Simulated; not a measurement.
**A low-energy model for Te2Pt (1T sheet): bands, U and J**

How strongly is the local Coulomb interaction screened in Te2Pt (1T sheet)?

Program: an electronic-structure code. Level of theory: non-magnetic PBEsol, then constrained RPA, plane waves, PAW. Results are calculated unless marked as measured.

### 1. Set-up

The cell holds 3 atoms: 1 Pt and 2 Te. Cell: a = 3.973 Å, b = 3.973 Å, c = 30.559 Å, α = 90.0°, β = 90.0°, γ = 120.0°. Vacuum lies along c.

The structure was relaxed with PBEsol. The structure was generated from a model, not taken from a measurement. The runs that relaxed it are not among those shown. The program's search for lower electronic states was switched off, so nothing shows that the state found is the lowest. Spin-orbit coupling is left out unless a step names it. The default PAW set here is soft_2. Its files were made with PBE. The Coulomb interaction is cut off across the vacuum.

### 2. PBEsol bands and orbital weights

This step: DFT, PBEsol, plane waves, PAW.

The input, input.yaml:

```yaml
crystal:
  lattice:
    - [0.0, 2.80908824, 2.80908824]
    - [2.80908824, -2.80908824, 0.0]
    - [17.64338601, 17.64338601, -17.64338601]
  atoms:
    - { symbol: Pt, position: [0.0, 0.0, 0.317082818] }
    - { symbol: Te, position: [0.3333333333, 0.6666666667, 0.3620681304] }
    - { symbol: Te, position: [0.6666666667, 0.3333333333, 0.2720975056] }
  periodic: [true, true, false]
kpoints:
  mp_grid: { grid: [6, 6, 1] }
  band_path:
    path:
      - [0.0, 0.0, 0.0]
      - [0.5, 0.0, 0.0]
      - [0.33333333, 0.33333333, 0.0]
      - [0.0, 0.0, 0.0]
    npoints: 10
hamiltonian:
  xc: pbesol
scf:
  occupations: { method: gaussian, width: 0.08 }
  n_extra_bands: 19
  max_iter: 150
  lower_state_search: "off"
output:
  eigenvalues: true
  forces: true
  stress: true
  fatbands: true
  write_density: true
  write_potential: true
  elf: true
  volumetric_format: npy
```

The run is started by

```console
$ dft run input.yaml --threads 8 --pin off --max-ram 14745MiB --backend cpu --events-out ev --progress --plain --runs-dir out
```

Numbers of over 12 decimals in the logs are rounded to 6 here.

Log:

```text
scf.n_extra_bands = 19 over 25 filled bands (N_el = 50.0): the run solves 44 bands
Engine: dft, aarch64-unknown-linux-gnu
Pseudopotentials: kind: paw
Pseudopotential: Pt, paw, valence charge 18, recommended cutoff 420 eV (normal), Pt.paw
Pseudopotential: Te, paw, valence charge 16, recommended cutoff 420 eV (normal), Te.paw
Functional definition: PBEsol
  exchange = pbesol_x
  correlation = pbesol_c
Crystal: 3 atoms, lattice volume = 417.671 Å³
Basis set: ecut = 420 eV, 8215 PW (Γ), exchange–correlation on 54×54×432 points (8 copies of the dense FFT grid, shifted against one another)
Bands: 44, of which v1, the nominal top of the filled ones, is band 25 counted from 1 (24 counted from 0)
Symmetry: 12 space group operations
Space group: P-3m1 (ITA 164), of the structure as read, at distance tolerance 7.5e-5 Å
k-points: 7 of 36
Non-local potential: Pt, projectors of the file, l = 0: 3, l = 1: 2, l = 2: 2, l = 3: 1
Non-local potential: Te, projectors of the file, l = 0: 2, l = 1: 2, l = 2: 2, l = 3: 2
PAW form: soft (Blöchl's): semilocal exchange-correlation on the pseudo side does not see the compensation charge
PAW frozen core: Pt, regenerated for the run's functional, and the local potential with it (the file was generated under x = pbe(κ = 0.804, μ = 0.219515), c = pbe(β = 0.066725))
PAW frozen core: Te, regenerated for the run's functional, and the local potential with it (the file was generated under x = pbe(κ = 0.804, μ = 0.219515), c = pbe(β = 0.066725))
PAW one-centre angular grid: Pt, 590 points (default); XC on 64 Gauss nodes
PAW one-centre angular grid: Te, 590 points (default); XC on 64 Gauss nodes
Initial density: superposition of atomic densities (neutral atoms: chi_scale 0, normalization atom), corrected by the library's trained network
Initial wavefunctions: pseudopotential atomic-orbital guess
Functional: x = pbesol(κ = 0.804, μ = 0.123457), c = pbesol(β = 0.046)
SCF iter   1: F=—  HF=-26187.786212 eV  |F-HF|=—  |Δ(HF+E_count)|=         —  Δρ=2.28e-3  dr2=2.47e-2  ethr=1.77e-3  ⟨swp⟩=12.4  Hψ=2184  notcnv=0  defer=46
preconditioner: auto → Resta (q_TF=auto, 1.915 Å⁻¹)  ε∞=1.5  [insulator: Δε(μ)=1.025 eV  Ē_g=12.004 eV  σ=0.080 eV  W_gap=1.00  n_scr=48 (ndim 8)  ℏωp=8.5 eV  f_vac=0.777  D(μ)=0.00/eV (n_scr^D=0)  ε∞_Penn≈1.5  vacuum switching on, ρ_ref=1.0e-2 e/Å³]
SCF iter   2: F=—  HF=-26187.783735 eV  |F-HF|=—  |Δ(HF+E_count)|=   2.48e-3  Δρ=1.69e-3  dr2=2.62e-2  ethr=4.94e-5  ⟨swp⟩=3.1  Hψ=671  notcnv=0  defer=82
SCF iter   3: F=—  HF=-26187.779745 eV  |F-HF|=—  |Δ(HF+E_count)|=   3.99e-3  Δρ=5.86e-4  dr2=1.46e-3  ethr=4.94e-5  ⟨swp⟩=3.1  Hψ=339  notcnv=0  defer=82
SCF iter   4: F=—  HF=-26187.779716 eV  |F-HF|=—  |Δ(HF+E_count)|=   2.83e-5  Δρ=1.67e-4  dr2=4.45e-5  ethr=2.92e-6  ⟨swp⟩=3.4  Hψ=401  notcnv=0  defer=82
SCF iter   5: F=—  HF=-26187.779890 eV  |F-HF|=—  |Δ(HF+E_count)|=   1.74e-4  Δρ=3.47e-5  dr2=2.43e-6  ethr=8.90e-8  ⟨swp⟩=3.1  Hψ=509  notcnv=0  defer=89
SCF iter   6: F=—  HF=-26187.779896 eV  |F-HF|=—  |Δ(HF+E_count)|=   6.10e-6  Δρ=1.64e-5  dr2=7.65e-7  ethr=4.86e-9  ⟨swp⟩=3.0  Hψ=494  notcnv=0  defer=91
SCF iter   7: F=-26187.779896 eV  HF=-26187.779896 eV  |F-HF|=3.15e-8  |Δ(HF+E_count)|=   1.21e-7  Δρ=3.56e-6  dr2=3.96e-8  ethr=2.00e-10  ⟨swp⟩=34.1  Hψ=4176  notcnv=0
SCF 1 converged in 7 iterations: F = -26187.779896 eV  dr2 = 3.96e-8
  greatest PAW one-centre occupation: 1.000 electrons in one spin orbital (limit 2), on the Pt atom at site 0 (counted from 0), in its partial waves of l = 0
NSCF: frozen V_eff on 31 k-points
SCF converged after 7 iterations
Free energy (F): -26187.779896 eV
Harris-Foulkes:  -26187.779896 eV  (|F-HF|=3.15e-8)
Internal energy: -26187.779896 eV  (E = F + TS)
E sigma→0 (E₀):  -26187.779896 eV
Fermi energy:    -4.298288 eV
--- Per-component energies (eV) ---
  E_band       = -1599.241595
  E_kinetic    = 1001.353510
  E_local      = -107891.002271  (includes V_loc(G=0)·N_el)
  E_nonlocal   = -413.606929
  E_hartree    = 53634.213986
  E_xc         = -507.635389
  E_vxc        = -511.447749  (∫ρ·V_xc dr)
  E_paw        = -18486.490598  (= ΣΔE_a)
  E_vpaw       = -1052.951180  (= ΣTr[D̂ρ^β])
  E_aug_tail   = -0.000178  (compensation charges beyond the density's cutoff)
  E_ewald      = 46474.351361
  E_core_change = 1.036612  (= ΣΔE_core)
  E_smearing   = -0.000000  (= −TS)
  E_closure    = -0.000000  (closes the sum)
  Σ components = -26187.779896   (vs F -26187.779896, Δ=0.00e0)
--- Forces (eV/Å), atoms counted from 1 ---
  atom   1  Pt     0.00000000     0.00000000    -0.00000000
  atom   2  Te    -0.00480665    -0.00480665     0.00480665
  atom   3  Te     0.00480665     0.00480665    -0.00480665
  max |Σ_I F_I| component: 1.73e-18 eV/Å
--- 2D stress c σ (N/m, compression-positive) ---
       -0.022644       0.011322      -0.011322
        0.011322      -0.022644      -0.011322
       -0.011322      -0.011322      -0.022644
  P = ½ c Tr σ = -0.0340 N/m
--- Band table (eV; the first three rows and the last of 7) ---
  k-point 0: bands = [... 21 lower, -6.7530, -5.4876, -4.7894, -4.7894, -2.3507, -2.3507, -0.8776 (-0.8780°), -0.7898 (-0.7900°), ... 15 higher]
  k-point 1: bands = [... 21 lower, -7.2743, -5.5707, -5.1029, -5.0823, -3.8002, -2.6714, -0.2592 (-0.2605°), -0.2161 (-0.2166°), ... 15 higher]
  k-point 2: bands = [... 21 lower, -7.7257, -6.8135, -6.1245, -5.7810, -3.5524, -2.7142, -1.3962, 0.4798 (0.4797°), ... 15 higher]
  k-point 6: bands = [... 21 lower, -8.0220, -7.4012, -6.5167, -6.5167, -3.7197, -3.7197, -0.3262, 1.8444, ... 15 higher]
  ° read free of the cell's end (the report's vacuum.weakly_bound_levels)
  °? not known for the slab's own: over its row's bound_up_to_ev there, or no deeper under its free states than its continued_xc_part_ev in size
```

The job ended after 4.9 s (8 threads of Arm Neoverse V2, shared host; peak memory 1 GiB).

This step gave:

```yaml
filled_bands: 25
gap: 0.7437 eV
valence_top_at: Γ
conduction_bottom_at: k = (0.233, 0.233, 0.000)
least_direct_gap: 1.056 eV
```

The gap is indirect, with the least direct gap 0.31 eV higher.

The electronic bands at the labelled points (eV, zero at the Fermi level):

| point | band 22 | band 23 | band 24 | band 25 | band 26 | band 27 | band 28 | band 29 |
| --- | --- | --- | --- | --- | --- | --- | --- | --- |
| Γ | -2.45 | -1.19 | -0.49 | -0.49 | 1.95 | 1.95 | 3.42 | 3.51 |
| halfway | -3.31 | -1.81 | -1.26 | -0.97 | 0.32 | 1.55 | 3.41 | 4.47 |
| M | -3.52 | -3.15 | -2.66 | -2.20 | 1.24 | 1.65 | 2.67 | 4.45 |
| halfway | -3.59 | -3.42 | -2.16 | -2.14 | 0.72 | 1.07 | 3.52 | 5.55 |
| K | -3.72 | -3.10 | -2.22 | -2.22 | 0.58 | 0.58 | 3.97 | 6.14 |
| halfway | -3.44 | -1.92 | -1.90 | -0.82 | 0.53 | 0.87 | 4.30 | 4.61 |
| Γ | -2.45 | -1.19 | -0.49 | -0.49 | 1.95 | 1.95 | 3.42 | 3.51 |

Of the projections kept (Pt 5d, Te 5p), the largest for each band there; the rest of the weight can lie on other orbitals:

| point | band 22 | band 23 | band 24 | band 25 | band 26 | band 27 | band 28 | band 29 |
| --- | --- | --- | --- | --- | --- | --- | --- | --- |
| Γ | Pt 5d 0.53 | Te 5p 0.97 | Te 5p 0.97 | Te 5p 0.97 | Te 5p 0.76 | Te 5p 0.76 | Te 5p 0.07 | - |
| M | Pt 5d 0.95 | Pt 5d 0.65 | Te 5p 0.96 | Te 5p 0.97 | Te 5p 0.66 | Te 5p 0.76 | Te 5p 0.32 | Te 5p 0.01 |
| K | Pt 5d 0.98 | Te 5p 0.97 | Te 5p 0.50 | Te 5p 0.50 | Te 5p 0.68 | Te 5p 0.68 | Te 5p 0.34 | Te 5p 0.02 |
| Γ | Pt 5d 0.53 | Te 5p 0.97 | Te 5p 0.97 | Te 5p 0.97 | Te 5p 0.76 | Te 5p 0.76 | Te 5p 0.07 | - |

Valence density in the ca plane at fractional y = 0.333, with atoms of Te within 0.2 Å of it. It is the smooth field of the valence electrons, not physical close to the nuclei.

Ten steps, logarithmic in the rise over the least value, from '0' (0 e/Å³) to '9' (14 e/Å³), each cell a mean:
```
00000000000000000123332221111100000000000000
00000000000000001246753211100000000000000000
00000000000000001368985210000000000000000000
00000000000000001369985210000000000000000000
00000000000000001246763211000000000000000000
00000000000000000123332211111100000000000000
00000000000000000011222222222110000000000000
00000000000000000001112233332210000000000000
00000000000000000000112333332210000000000000
00000000000000000011222222222110000000000000
```
Columns run along c (16.0 Å, from fractional 0.03 to 0.56 of the cell), rows up along a (4.0 Å). Atoms in or near the plane, at fractional coordinates: Te at (0.27, 0.67).

ELF in the ca plane at fractional y = 0.333, with atoms of Te within 0.2 Å of it. It is the smooth field of the valence electrons, not physical close to the nuclei.

Ten even steps from '0' (0.00) to '9' (0.85), each cell a mean:
```
00000000000001357876566432344432100000000000
00000000000013689864345521111100000000000000
00000000000024799851014431000000000000000000
00000000000024799840004431000000000000000000
00000000000013689863235521111100000000000000
00000000000001468876556432333332100000000000
00000000000000123555554334566665310000000000
00000000000000000012233334666776521000000000
00000000000000000011233334666776531000000000
00000000000000013445554334566665310000000000
```
Columns run along c (16.0 Å, from fractional 0.03 to 0.56 of the cell), rows up along a (4.0 Å). Atoms in or near the plane, at fractional coordinates: Te at (0.27, 0.67).

### 3. Constrained RPA: Pt t2g + anion p, bands v9 to v1, 6×6×1 mesh, medium accuracy

Constrained RPA screens the interaction with every transition except those inside the target bands, which a later many-body model would treat itself.

This step: constrained RPA on PBEsol, plane waves, PAW.

input.yaml, the sections that differ from step 2:

```yaml
kpoints:
  mp_grid: { grid: [6, 6, 1] }
output:
  crpa:
    kmesh: [6, 6, 1]
    target_bands: [v9, v1]
    projections:
      - { species: Pt, l: d, shell: 5, orbitals: [dxz, dyz, dxy] }
      - { species: Te, l: p, shell: 5 }
  local_orbitals:
    kmesh: [12, 12, 1]
    orbitals:
      - { species: Pt, l: d, shell: 5, orbitals: [dxz, dyz, dxy] }
      - { species: Te, l: p, shell: 5 }
    window: { bands: [v9, v1] }
    seedname: lo
# crystal, hamiltonian, scf: as in step 2
```

Log:

```text
[...]
Crystal: 3 atoms, lattice volume = 417.671 Å³
Basis set: ecut = 420 eV, 8215 PW (Γ)
Bands: 44, of which v1, the nominal top of the filled ones, is band 25 counted from 1 (24 counted from 0)
Symmetry: 12 space group operations
[...]
k-points: 7 of 36
[...]
SCF iter   1: F=—  HF=-26187.786355 eV  |F-HF|=—  |Δ(HF+E_count)|=         —  Δρ=2.28e-3  dr2=2.47e-2  ethr=1.77e-3  ⟨swp⟩=12.4  Hψ=2184  notcnv=0  defer=46
[...]
SCF iter   7: F=-26187.779931 eV  HF=-26187.779931 eV  |F-HF|=3.37e-8  |Δ(HF+E_count)|=   1.66e-7  Δρ=3.55e-6  dr2=3.95e-8  ethr=2.00e-10  ⟨swp⟩=23.7  Hψ=2780  notcnv=0
SCF 1 converged in 7 iterations: F = -26187.779931 eV  dr2 = 3.95e-8
[...]
NSCF: frozen V_eff on 22 k-points
[...]
cRPA screening: q 1/36
cRPA screening: q 2/36
cRPA screening: q 6/36 (q-point 3)
cRPA screening: q 10/36 (q-point 4)
cRPA screening: q 12/36 (q-point 8)
cRPA screening: q 14/36 (q-point 9)
cRPA screening: q 18/36 (q-point 10)
cRPA screening: q 22/36 (q-point 11)
cRPA screening: q 26/36 (q-point 12)
cRPA screening: q 28/36 (q-point 15)
cRPA screening: q 30/36 (q-point 16)
cRPA screening: q 34/36 (q-point 17)
cRPA screening: q 36/36 (q-point 22)
SCF converged after 7 iterations
Free energy (F): -26187.779931 eV
[...]
Internal energy: -26187.779931 eV  (E = F + TS)
E sigma→0 (E₀):  -26187.779931 eV
Fermi energy:    -4.298301 eV
[...]
--- Band table (eV; the first three rows and the last of 7) ---
  k-point 0: bands = [... 21 lower, -6.7530, -5.4876, -4.7894, -4.7894, -2.3507, -2.3507, -0.8770 (-0.8774°), -0.7895 (-0.7897°), ... 15 higher]
  k-point 1: bands = [... 21 lower, -7.2743, -5.5707, -5.1029, -5.0823, -3.8002, -2.6714, -0.2586 (-0.2600°), -0.2160 (-0.2164°), ... 15 higher]
  k-point 2: bands = [... 21 lower, -7.7257, -6.8135, -6.1245, -5.7811, -3.5524, -2.7143, -1.3962, 0.4802 (0.4801°), ... 15 higher]
  k-point 6: bands = [... 21 lower, -8.0220, -7.4012, -6.5167, -6.5167, -3.7197, -3.7197, -0.3262, 1.8444, ... 15 higher]
  ° read free of the cell's end (the report's vacuum.weakly_bound_levels)
[...]
--- cRPA (band scheme, projected local orbitals): target bands 17..25 (1-based), 9 Wannier function(s), 6×6×1 mesh, 50 bands' worth read of 55 solved, ecut_chi 136.0 eV, v(q+G=0) probe_charge, pair densities all_electron ---
  χ-basis size per q: N_G = 1494..1530
  window electrons = 18.0000, filled by tetrahedron_uncorrected; constrained ε̄⁻¹(q = 0, 0) head = 0.378914; min gauge Gram eig = 0.2012
  Kanamori averages over each shell's own Wannier functions (sites counted from 0, functions from 1):
  Each shell's averages of U are screened by what lies outside the whole window alone: parameters of one model of all the shells.
    Site 0, 5D, 3 of 5 d orbitals (Wannier functions 1, 2, 3; wannier90's mr 2, 3, 5):
      screened: U = 2.9150 eV, U' = 2.0481 eV, J = 0.4207 eV
      screened, to within: U = 3.0e-3 eV, U' = 3.0e-3 eV, J = 6.7e-4 eV
      bare: V = 14.7660 eV, V' = 13.5250 eV, J = 0.6078 eV
    Site 1, 5P, 3 of 3 p orbitals (Wannier functions 4, 5, 6; wannier90's mr 1, 2, 3):
      screened: U = 2.0044 eV, U' = 1.2127 eV, J = 0.1827 eV
      screened, to within: U = 2.3e-3 eV, U' = 2.3e-3 eV, J = 2.9e-4 eV
      bare: V = 9.0208 eV, V' = 7.0127 eV, J = 0.3581 eV
    Site 2, 5P, 3 of 3 p orbitals (Wannier functions 7, 8, 9; wannier90's mr 1, 2, 3):
      screened: U = 2.0044 eV, U' = 1.2127 eV, J = 0.1827 eV
      screened, to within: U = 2.3e-3 eV, U' = 2.3e-3 eV, J = 2.9e-4 eV
      bare: V = 9.0208 eV, V' = 7.0127 eV, J = 0.3581 eV
  Hermiticity witness max|P − P†| over intra, direct and exchange elements: 1.55e-14 eV (screened), 8.37e-17 eV (bare)
  Reality witness max|Im| over intra, direct and exchange elements: 2.12e-12 eV (screened), 8.70e-12 eV (bare)
```

Elapsed: 6.6 min, on 8 threads; peak memory 4.1 GiB.

Numbers from this step:

- U: 2.915 eV
- U prime (inter-orbital): 2.048 eV
- J: 0.4207 eV
- bare V: 14.77 eV
- bare J: 0.6078 eV
- stated bound on U: 0.002972 eV
- U over bare V: 0.1974
- electrons in the window: 18
- head of the constrained inverse dielectric matrix: 0.3789
- least eigenvalue of the projection's overlap: 0.2012
- target functions: 9
- bands in the sums: 50
- r.m.s. miss of the model bands: 0.006534 eV
- width of the target bands: 6.405 eV
- weight of the projected orbitals in the window: 0.9311

On the Pt t2g shell, screening brings the on-site interaction from 14.8 eV down to U = 2.91 eV.

Kanamori averages over each shell's functions. Crpa shells, by row:

| site | element | shell | orbitals | U (eV) | U' (eV) | J (eV) | bare V (eV) | bare V' (eV) | bare J (eV) | bound on U (eV) |
| --- | --- | --- | --- | --- | --- | --- | --- | --- | --- | --- |
| 1 | Pt | 5D | 3 | 2.915 | 2.048 | 0.4207 | 14.77 | 13.53 | 0.6078 | 0.002972 |
| 2 | Te | 5P | 3 | 2.004 | 1.213 | 0.1827 | 9.021 | 7.013 | 0.3581 | 0.002241 |
| 3 | Te | 5P | 3 | 2.004 | 1.213 | 0.1827 | 9.021 | 7.013 | 0.3581 | 0.002241 |

Projected local orbitals of the target window. The electronic bands at the labelled points (eV, zero at the Fermi level; # counts the bands kept):

| point | #6 | #7 | #8 | #9 |
| --- | --- | --- | --- | --- |
| Γ | -2.45 | -1.19 | -0.49 | -0.49 |
| halfway | -3.31 | -1.81 | -1.26 | -0.97 |
| M | -3.52 | -3.15 | -2.66 | -2.20 |
| halfway | -3.59 | -3.42 | -2.16 | -2.14 |
| K | -3.72 | -3.10 | -2.22 | -2.22 |
| halfway | -3.44 | -1.92 | -1.90 | -0.82 |
| Γ | -2.45 | -1.19 | -0.49 | -0.49 |

The same for Kohn-Sham, solved directly:

| point | #6 | #7 | #8 | #9 |
| --- | --- | --- | --- | --- |
| Γ | -2.45 | -1.19 | -0.49 | -0.49 |
| M | -3.52 | -3.15 | -2.66 | -2.20 |
| K | -3.72 | -3.10 | -2.22 | -2.22 |
| Γ | -2.45 | -1.19 | -0.49 | -0.49 |

The first set of electronic bands as a text plot (rows in eV):

```
   -0.6 |*******                                      ***  ******
   -0.9 |   ********                                **   ****
   -1.2 |***  **  ****                            **     **  ****
   -1.4 |       **                             ***    ***
   -1.7 |         ******                     **       ***
   -2.0 |             ****                 **       **
   -2.2 |           **  *******************       **
   -2.5 |***              **  **           *********         ****
   -2.8 |   **        **    **                 ***         **
   -3.0 |     ****      **  **          *******          **
   -3.3 |         ****  ****  *    *****              ***
   -3.6 |             **  **************   ***********
   -3.8 |               **      **      ***
   -4.1 |***************          **                     ********
   -4.4 |       **                *************     *****
   -4.6 |         **  ************             *******
   -4.9 |           **    **********
   -5.2 |         **    **          *          *******
   -5.4 |     ********************** ***   ****       *****
   -5.7 |*********                  *****************************
   -6.0 |     **  ****                         ***
   -6.2 |             **                *******
   -6.5 |               **          ****
   -6.8 |                 **********
         Γ                   M           K                      Γ
```

Onsite levels, by row:

| orbital | level less Fermi level (eV) |
| --- | --- |
| Pt1 dxz | -3.844 |
| Pt1 dyz | -3.844 |
| Pt1 dxy | -3.844 |
| Te2 pz | -3.879 |
| Te2 px | -3.879 |
| Te2 py | -3.879 |
| Te3 pz | -3.879 |
| Te3 px | -3.879 |
| Te3 py | -3.879 |

Largest distinct elements between sites. Hoppings, by row:

| from | to | cell | distance (Å) | t (eV) |
| --- | --- | --- | --- | --- |
| Te2 py | Te3 py | -1 1 0 | 5.348 | 1.293 |
| Pt1 dxz | Te2 px | -1 -1 0 | 2.674 | 0.5312 |
| Te3 py | Te2 py | 0 -1 0 | 3.581 | 0.2965 |
| Te2 px | Te2 px | 1 1 0 | 3.973 | 0.2592 |
| Te3 py | Te3 px | 0 1 0 | 3.973 | -0.1804 |
| Te2 px | Te3 py | -1 0 0 | 3.581 | 0.1734 |
| Te2 pz | Te3 pz | 2 1 0 | 8.715 | 0.1632 |
| Pt1 dxz | Te2 px | 0 0 0 | 2.674 | 0.1554 |
| Te3 py | Pt1 dxy | 1 -1 0 | 6.222 | -0.1436 |
| Pt1 dxy | Pt1 dxy | 0 -1 0 | 3.973 | -0.1354 |
| Te2 pz | Te3 px | -1 -1 0 | 5.348 | 0.1107 |
| Te2 py | Te2 px | 0 1 0 | 3.973 | 0.0733 |

(Part 1 of 2 ends here.)

[Paths, hosts, dates, memory and timing lines, banners, echoed tables and standing remarks are left out of the program output.]

[Logs are printed without paths, hosts, clocks, repeated set-up lines and the standing remarks that a program may print on its own settings, such as how far it seeks lower states.]

[Runs of the session that timed out or met a known fault of the program may be left out.]

[Hosts, paths, dates, database ids (printed as entryN), source tags and the programs' standing remarks are cut or masked in the printed files.]
